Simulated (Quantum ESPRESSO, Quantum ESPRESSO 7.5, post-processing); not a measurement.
# 2H-WTe2, 1 layer: cutoff convergence

Which setting serves for 2H-WTe2, 1 layer? The runs below step through one kind of setting.

Main program and level: Quantum ESPRESSO 7.5; plane-wave DFT, PBE, SG15 norm-conserving pseudopotentials.

Report form: the programs' logs are mostly left out.

## (1) Starting point

The cell holds 3 atoms: 2 Te and 1 W. Its edges and angles: a = 3.550 Å, b = 3.550 Å, c = 20.984 Å, α = 90.0°, β = 90.0°, γ = 120.0°. It derives from WTe2. Vacuum lies along c.

## (2) SCF with pw.x: ecutwfc 90 Ry, ecutrho 360 Ry

The first run is the reference of the series.

Contents of c0.in:

```
&control
  prefix = 'c0'
  outdir = './out'
  pseudo_dir = './pseudo'
  calculation = 'scf'
  tprnfor = .true.
/
&system
  ibrav = 0
  nat = 3
  ntyp = 2
  ecutwfc = 90
  ecutrho = 360
  occupations = 'smearing'
  smearing = 'fd'
  degauss = 0.004
  assume_isolated = 'esm'
  esm_bc = 'bc1'
/
&electrons
  conv_thr = 1e-07
  mixing_beta = 0.4
  electron_maxstep = 120
  mixing_mode = 'local-TF'
/
ATOMIC_SPECIES
  Te  127.6000  Te_ONCV_PBE-1.2.upf
  W   183.8400  W_ONCV_PBE-1.2.upf
CELL_PARAMETERS angstrom
  3.55000000000000 0.00000000000000 0.00000000000000
  -1.77500000000000 3.07439018343476 0.00000000000000
  0.00000000000000 0.00000000000000 20.98363184376602
ATOMIC_POSITIONS crystal
  Te  0.333333333333 0.666666666667 -0.094922363141
  W   0.000000000000 0.000000000000 0.000000000000
  Te  0.333333333333 0.666666666667 0.094922363141
K_POINTS automatic
  12 12 1 0 0 0
```

Run with:

```
$ OMP_NUM_THREADS=1 mpirun -n 4 pw.x -nk 4 -in c0.in > c0.out
```

The job ended after 6.9 min (4 MPI ranks of Arm Neoverse V1, shared host; peak memory 1.1 GiB).

This step gave:

| Property | Result |
| --- | --- |
| free energy | -12156.8247 eV |
| Fermi energy | -4.062 eV |
| valence top, on the run's zero | -4.487 eV |
| conduction bottom, on the run's zero | -3.568 eV |
| gap by band count | 0.9191 eV |
| vacuum line at the lower end of the cell, over the valence top | 4.487 eV |
| vacuum line at the upper end of the cell, over the valence top | 4.487 eV |

Electrostatic potential energy of an electron; zero at the highest filled level of the SCF mesh. Potential energy, planar mean against z:

| z (Å) | potential energy, planar mean (eV) |
| --- | --- |
| -10.0 | 4.49 |
| -9.5 | 4.49 |
| -9.0 | 4.49 |
| -8.5 | 4.49 |
| -8.0 | 4.49 |
| -7.5 | 4.49 |
| -7.0 | 4.49 |
| -6.5 | 4.49 |
| -6.0 | 4.49 |
| -5.5 | 4.48 |
| -5.0 | 4.47 |
| -4.5 | 4.43 |
| -4.0 | 4.26 |
| -3.5 | 3.54 |
| -3.0 | 0.675 |
| -2.5 | -8.00 |
| -2.0 | -16.8 |
| -1.5 | -8.64 |
| -1.0 | -2.69 |
| -0.5 | -8.58 |
| 0.0 | -19.5 |
| 0.5 | -8.58 |
| 1.0 | -2.69 |
| 1.5 | -8.64 |
| 2.0 | -16.8 |
| 2.5 | -8.00 |
| 3.0 | 0.675 |
| 3.5 | 3.54 |
| 4.0 | 4.26 |
| 4.5 | 4.43 |
| 5.0 | 4.47 |
| 5.5 | 4.48 |
| 6.0 | 4.49 |
| 6.5 | 4.49 |
| 7.0 | 4.49 |
| 7.5 | 4.49 |
| 8.0 | 4.49 |
| 8.5 | 4.49 |
| 9.0 | 4.49 |
| 9.5 | 4.49 |
| 10.0 | 4.49 |

The program's own clock; routines nest. Time by routine:

| routine | wall time (s) | calls |
| --- | --- | --- |
| PWSCF | 413.1 | 1 |
| electrons | 408.9 | 1 |
| c_bands | 358.9 | 19 |
| cegterg | 335.4 | 106 |
| h_psi | 260.7 | 1425 |
| fftw | 229.5 | 45770 |
| vloc_psi | 227.7 | 1425 |
| mix_rho | 23.97 | 19 |
| sum_band | 22.19 | 19 |
| calbec | 16.61 | 1445 |
| add_vuspsi | 16.26 | 1425 |
| h_psi:calbec | 16.11 | 1425 |
| ffts | 15.83 | 1794 |
| v_of_rho | 3.48 | 19 |

The vacuum levels are read from the outermost 0.7 Å of the cell on either side.

The run needed 18 iterations to bring the estimated error under 1e-07 Ry; the largest force on any atom, held or free, is 1.89 eV/Å, so this geometry is far from relaxed and its levels are not those of the real material.

Inside the slab this potential holds the local part of the pseudopotentials, which can be repulsive at the nuclei; only its value in the vacuum has a meaning of its own.

## (3) Ground state: ecutwfc 75 Ry, ecutrho 300 Ry

c1.in, as its differences from the input of step 2:

```diff
@@ -1,3 +1,3 @@
 &control
-  prefix = 'c0'
+  prefix = 'c1'
   outdir = './out'
@@ -11,4 +11,4 @@
   ntyp = 2
-  ecutwfc = 90
-  ecutrho = 360
+  ecutwfc = 75
+  ecutrho = 300
   occupations = 'smearing'
```

Run with:

```
$ OMP_NUM_THREADS=1 mpirun -n 4 pw.x -nk 4 -in c1.in > c1.out
```

Wall time 4.5 min (4 MPI ranks); peak memory 0.84 GiB.

This step gave:

* free energy: -12156.8246 eV
* Fermi energy: -4.061 eV
* valence top, on the run's zero: -4.486 eV
* conduction bottom, on the run's zero: -3.567 eV
* gap by band count: 0.9190 eV
* vacuum line at the lower end of the cell, over the valence top: 4.486 eV
* vacuum line at the upper end of the cell, over the valence top: 4.486 eV

The program's own clock; routines nest. Time by routine:

| routine | wall time (s) | calls |
| --- | --- | --- |
| PWSCF | 267.4 | 1 |
| electrons | 264.6 | 1 |
| c_bands | 231.2 | 20 |
| cegterg | 212.9 | 107 |
| h_psi | 158.1 | 1310 |
| vloc_psi | 133.9 | 1310 |
| fftw | 133 | 44120 |
| mix_rho | 16.81 | 20 |
| sum_band | 13.69 | 20 |
| calbec | 12.18 | 1330 |
| add_vuspsi | 11.86 | 1310 |
| h_psi:calbec | 11.8 | 1310 |
| ffts | 10.43 | 1894 |
| v_of_rho | 2.62 | 20 |

Counted from each run's own zero (the valence top), the vacuum level differs from the first run's by -1 meV.

## (4) SCF with pw.x: ecutwfc 60 Ry, ecutrho 240 Ry

c2.in, as its differences from the input of step 3:

```diff
@@ -1,3 +1,3 @@
 &control
-  prefix = 'c1'
+  prefix = 'c2'
   outdir = './out'
@@ -11,4 +11,4 @@
   ntyp = 2
-  ecutwfc = 75
-  ecutrho = 300
+  ecutwfc = 60
+  ecutrho = 240
   occupations = 'smearing'
```

Run with:

```
$ OMP_NUM_THREADS=1 mpirun -n 4 pw.x -nk 4 -in c2.in > c2.out
```

Run time: 2.7 min. Hardware: 4 MPI ranks; peak memory 0.64 GiB; 11 min of CPU time.

This step gave:

| Quantity | Value |
| --- | --- |
| free energy | -12156.8243 eV |
| gap by band count | 0.9191 eV |

The program's own clock; routines nest. Time by routine:

| routine | wall time (s) | calls |
| --- | --- | --- |
| PWSCF | 164.3 | 1 |
| electrons | 162.2 | 1 |
| c_bands | 141.6 | 18 |
| cegterg | 130 | 95 |
| h_psi | 96.3 | 1183 |
| vloc_psi | 81.41 | 1183 |
| fftw | 81.25 | 37896 |
| mix_rho | 10.32 | 18 |
| sum_band | 8.52 | 18 |
| calbec | 7.48 | 1203 |
| add_vuspsi | 7.33 | 1183 |
| h_psi:calbec | 7.21 | 1183 |
| ffts | 6.3 | 1682 |
| v_of_rho | 1.63 | 18 |

Counted from each run's own zero (the valence top), the vacuum level differs from the first run's by -1 meV.

## (5) SCF with pw.x: ecutwfc 51 Ry, ecutrho 204 Ry

c3.in, as its differences from the input of step 4:

```diff
@@ -1,3 +1,3 @@
 &control
-  prefix = 'c2'
+  prefix = 'c3'
   outdir = './out'
@@ -11,4 +11,4 @@
   ntyp = 2
-  ecutwfc = 60
-  ecutrho = 240
+  ecutwfc = 51
+  ecutrho = 204
   occupations = 'smearing'
```

Run with:

```
$ OMP_NUM_THREADS=1 mpirun -n 4 pw.x -nk 4 -in c3.in > c3.out
```

Elapsed: 1.8 min, on 4 MPI ranks; peak memory 0.54 GiB.

Numbers from this step:

```
free energy                                                    : -12156.8137 eV
Fermi energy                                                   : -4.060 eV
valence top, on the run's zero                                 : -4.485 eV
conduction bottom, on the run's zero                           : -3.566 eV
gap by band count                                              : 0.9190 eV
vacuum line at the lower end of the cell, over the valence top : 4.485 eV
vacuum line at the upper end of the cell, over the valence top : 4.485 eV
```

The program's own clock; routines nest. Time by routine:

| routine | wall time (s) | calls |
| --- | --- | --- |
| PWSCF | 104.6 | 1 |
| electrons | 103 | 1 |
| c_bands | 90.17 | 15 |
| cegterg | 83.07 | 80 |
| h_psi | 58.56 | 1125 |
| vloc_psi | 48.01 | 1125 |
| fftw | 46.95 | 33508 |
| mix_rho | 6.76 | 15 |
| calbec | 5.32 | 1145 |
| add_vuspsi | 5.19 | 1125 |
| h_psi:calbec | 5.11 | 1125 |
| sum_band | 4.93 | 15 |
| ffts | 4.38 | 1274 |
| cdiaghg | 1.51 | 1110 |

Counted from each run's own zero (the valence top), the vacuum level differs from the first run's by -2 meV.

## (6) Self-consistent run: ecutwfc 42 Ry, ecutrho 168 Ry

c4.in, as its differences from the input of step 5:

```diff
@@ -1,3 +1,3 @@
 &control
-  prefix = 'c3'
+  prefix = 'c4'
   outdir = './out'
@@ -11,4 +11,4 @@
   ntyp = 2
-  ecutwfc = 51
-  ecutrho = 204
+  ecutwfc = 42
+  ecutrho = 168
   occupations = 'smearing'
```

Run with:

```
$ OMP_NUM_THREADS=1 mpirun -n 4 pw.x -nk 4 -in c4.in > c4.out
```

Elapsed: 87 s, on 4 MPI ranks; peak memory 0.44 GiB; 5.8 min of CPU time.

Read from the output:

* free energy: -12156.6133 eV
* Fermi energy: -4.066 eV
* valence top, on the run's zero: -4.491 eV
* conduction bottom, on the run's zero: -3.572 eV
* gap by band count: 0.9198 eV
* vacuum line at the lower end of the cell, over the valence top: 4.491 eV
* vacuum line at the upper end of the cell, over the valence top: 4.491 eV

The program's own clock; routines nest. Time by routine:

| routine | wall time (s) | calls |
| --- | --- | --- |
| PWSCF | 86.9 | 1 |
| electrons | 85.6 | 1 |
| c_bands | 75.25 | 16 |
| cegterg | 68.64 | 85 |
| h_psi | 50.97 | 1025 |
| fftw | 44.09 | 33510 |
| vloc_psi | 43.4 | 1025 |
| mix_rho | 4.84 | 16 |
| sum_band | 4.66 | 16 |
| calbec | 3.81 | 1045 |
| add_vuspsi | 3.72 | 1025 |
| h_psi:calbec | 3.65 | 1025 |
| ffts | 2.92 | 1454 |
| cdiaghg | 1.4 | 1010 |

Counted from each run's own zero (the valence top), the vacuum level differs from the first run's by +4 meV.

## (7) Ground state: ecutwfc 33 Ry, ecutrho 132 Ry

c5.in, as its differences from the input of step 6:

```diff
@@ -1,3 +1,3 @@
 &control
-  prefix = 'c4'
+  prefix = 'c5'
   outdir = './out'
@@ -11,4 +11,4 @@
   ntyp = 2
-  ecutwfc = 42
-  ecutrho = 168
+  ecutwfc = 33
+  ecutrho = 132
   occupations = 'smearing'
```

Run with:

```
$ OMP_NUM_THREADS=1 mpirun -n 4 pw.x -nk 4 -in c5.in > c5.out
```

The job ended after 46 s (4 MPI ranks; peak memory 0.35 GiB; 3.1 min of CPU time).

This step gave:

| Property | Result |
| --- | --- |
| free energy | -12148.1068 eV |
| Fermi energy | -4.120 eV |
| valence top, on the run's zero | -4.544 eV |
| conduction bottom, on the run's zero | -3.628 eV |
| gap by band count | 0.9160 eV |
| vacuum line at the lower end of the cell, over the valence top | 4.544 eV |
| vacuum line at the upper end of the cell, over the valence top | 4.544 eV |

The program's own clock; routines nest. Time by routine:

| routine | wall time (s) | calls |
| --- | --- | --- |
| PWSCF | 45.93 | 1 |
| electrons | 45.11 | 1 |
| c_bands | 39.56 | 16 |
| cegterg | 35.76 | 85 |
| h_psi | 24.42 | 904 |
| vloc_psi | 19.57 | 904 |
| fftw | 19.35 | 30330 |
| mix_rho | 2.68 | 16 |
| calbec | 2.45 | 924 |
| add_vuspsi | 2.37 | 904 |
| h_psi:calbec | 2.34 | 904 |
| sum_band | 2.31 | 16 |
| ffts | 1.49 | 1262 |
| cdiaghg | 1.22 | 889 |

Counted from each run's own zero (the valence top), the vacuum level differs from the first run's by +57 meV.

## (8) SCF with pw.x: ecutwfc 27 Ry, ecutrho 108 Ry

c6.in, as its differences from the input of step 7:

```diff
@@ -1,3 +1,3 @@
 &control
-  prefix = 'c5'
+  prefix = 'c6'
   outdir = './out'
@@ -11,4 +11,4 @@
   ntyp = 2
-  ecutwfc = 33
-  ecutrho = 132
+  ecutwfc = 27
+  ecutrho = 108
   occupations = 'smearing'
```

Run with:

```
$ OMP_NUM_THREADS=1 mpirun -n 4 pw.x -nk 4 -in c6.in > c6.out
```

It took 51 s on 4 MPI ranks; peak memory 0.31 GiB; 3.4 min of CPU time.

Numbers from this step:

```
free energy                                                    : -12095.9781 eV
Fermi energy                                                   : -4.402 eV
valence top, on the run's zero                                 : -4.818 eV
conduction bottom, on the run's zero                           : -3.928 eV
gap by band count                                              : 0.8900 eV
vacuum line at the lower end of the cell, over the valence top : 4.818 eV
vacuum line at the upper end of the cell, over the valence top : 4.818 eV
```

The program's own clock; routines nest. Time by routine:

| routine | wall time (s) | calls |
| --- | --- | --- |
| PWSCF | 50.78 | 1 |
| electrons | 50.08 | 1 |
| c_bands | 41.6 | 26 |
| cegterg | 38.2 | 135 |
| h_psi | 28.28 | 1031 |
| fftw | 24.83 | 38784 |
| vloc_psi | 23.87 | 1031 |
| mix_rho | 4.06 | 26 |
| sum_band | 3.57 | 26 |
| ffts | 2.55 | 2133 |
| calbec | 2.23 | 1051 |
| h_psi:calbec | 2.15 | 1031 |
| add_vuspsi | 2.15 | 1031 |
| cdiaghg | 1.35 | 1021 |

Counted from each run's own zero (the valence top), the vacuum level differs from the first run's by +330 meV.

## (9) The series side by side

All levels:

| level | vacuum level over the valence top (eV) | its change from the first (meV) | energy from the first (meV an atom) | SCF iterations | wall time (s) | peak memory (GiB) | CPU time (s) |
| --- | --- | --- | --- | --- | --- | --- | --- |
| ecutwfc 90 Ry, ecutrho 360 Ry | 4.487 | 0 | 0 | 18 | 413.6 | 1.07 | 1654 |
| ecutwfc 75 Ry, ecutrho 300 Ry | 4.486 | -1 | 0.02367 | 19 | 267.9 | 0.84 | 1071 |
| ecutwfc 60 Ry, ecutrho 240 Ry | 4.486 | -1 | 0.1215 | 17 | 164.8 | 0.64 | 658.9 |
| ecutwfc 51 Ry, ecutrho 204 Ry | 4.485 | -2.015 | 3.653 | 14 | 105.2 | 0.54 | 420.2 |
| ecutwfc 42 Ry, ecutrho 168 Ry | 4.491 | 4.134 | 70.46 | 15 | 87.43 | 0.44 | 349.4 |
| ecutwfc 33 Ry, ecutrho 132 Ry | 4.544 | 56.58 | 2906 | 15 | 46.47 | 0.35 | 185.6 |
| ecutwfc 27 Ry, ecutrho 108 Ry | 4.818 | 330.5 | 20282 | 26 | 51.32 | 0.31 | 204.9 |

## (10) Results

```yaml
vacuum_level_over_the_valence_top_ecutwfc_90_ry_ecutrho_360_ry: 4.487 eV
cheapest_step_of_the_main_series_that_with_all_steps_before_it_keeps_the_vacuum_level_within_20_mev_of_the_first: ecutwfc 42 Ry, ecutrho 168 Ry: +4 meV, 5.8 min of CPU time against 28 min
setting_with_the_largest_shift_of_the_level: ecutwfc 27 Ry, ecutrho 108 Ry: +330 meV
```

In words: The cheapest step of the main series that, with all steps before it, keeps the vacuum level within 20 meV of the first is ecutwfc 42 Ry, ecutrho 168 Ry: +4 meV, 5.8 min of CPU time against 28 min. Over the series the energy moves by up to 20282 meV an atom and the vacuum level by up to 330 meV. The times come from a shared host and are rough. Peak memory is sampled during the run and can miss the peak. The geometry is as built, not relaxed.

[Logs are printed without paths, hosts, clocks, repeated set-up lines and the standing remarks that a program may print on its own settings, such as how far it seeks lower states.]

[Hosts, paths, dates, database ids (printed as entryN), source tags and the programs' standing remarks are cut or masked in the printed files.]

[Maps of the electrostatic potential energy from the unnamed code leave out the sawtooth potential of an applied field or a dipole correction, so their vacuum need not be flat; planar profiles and work functions include it.]
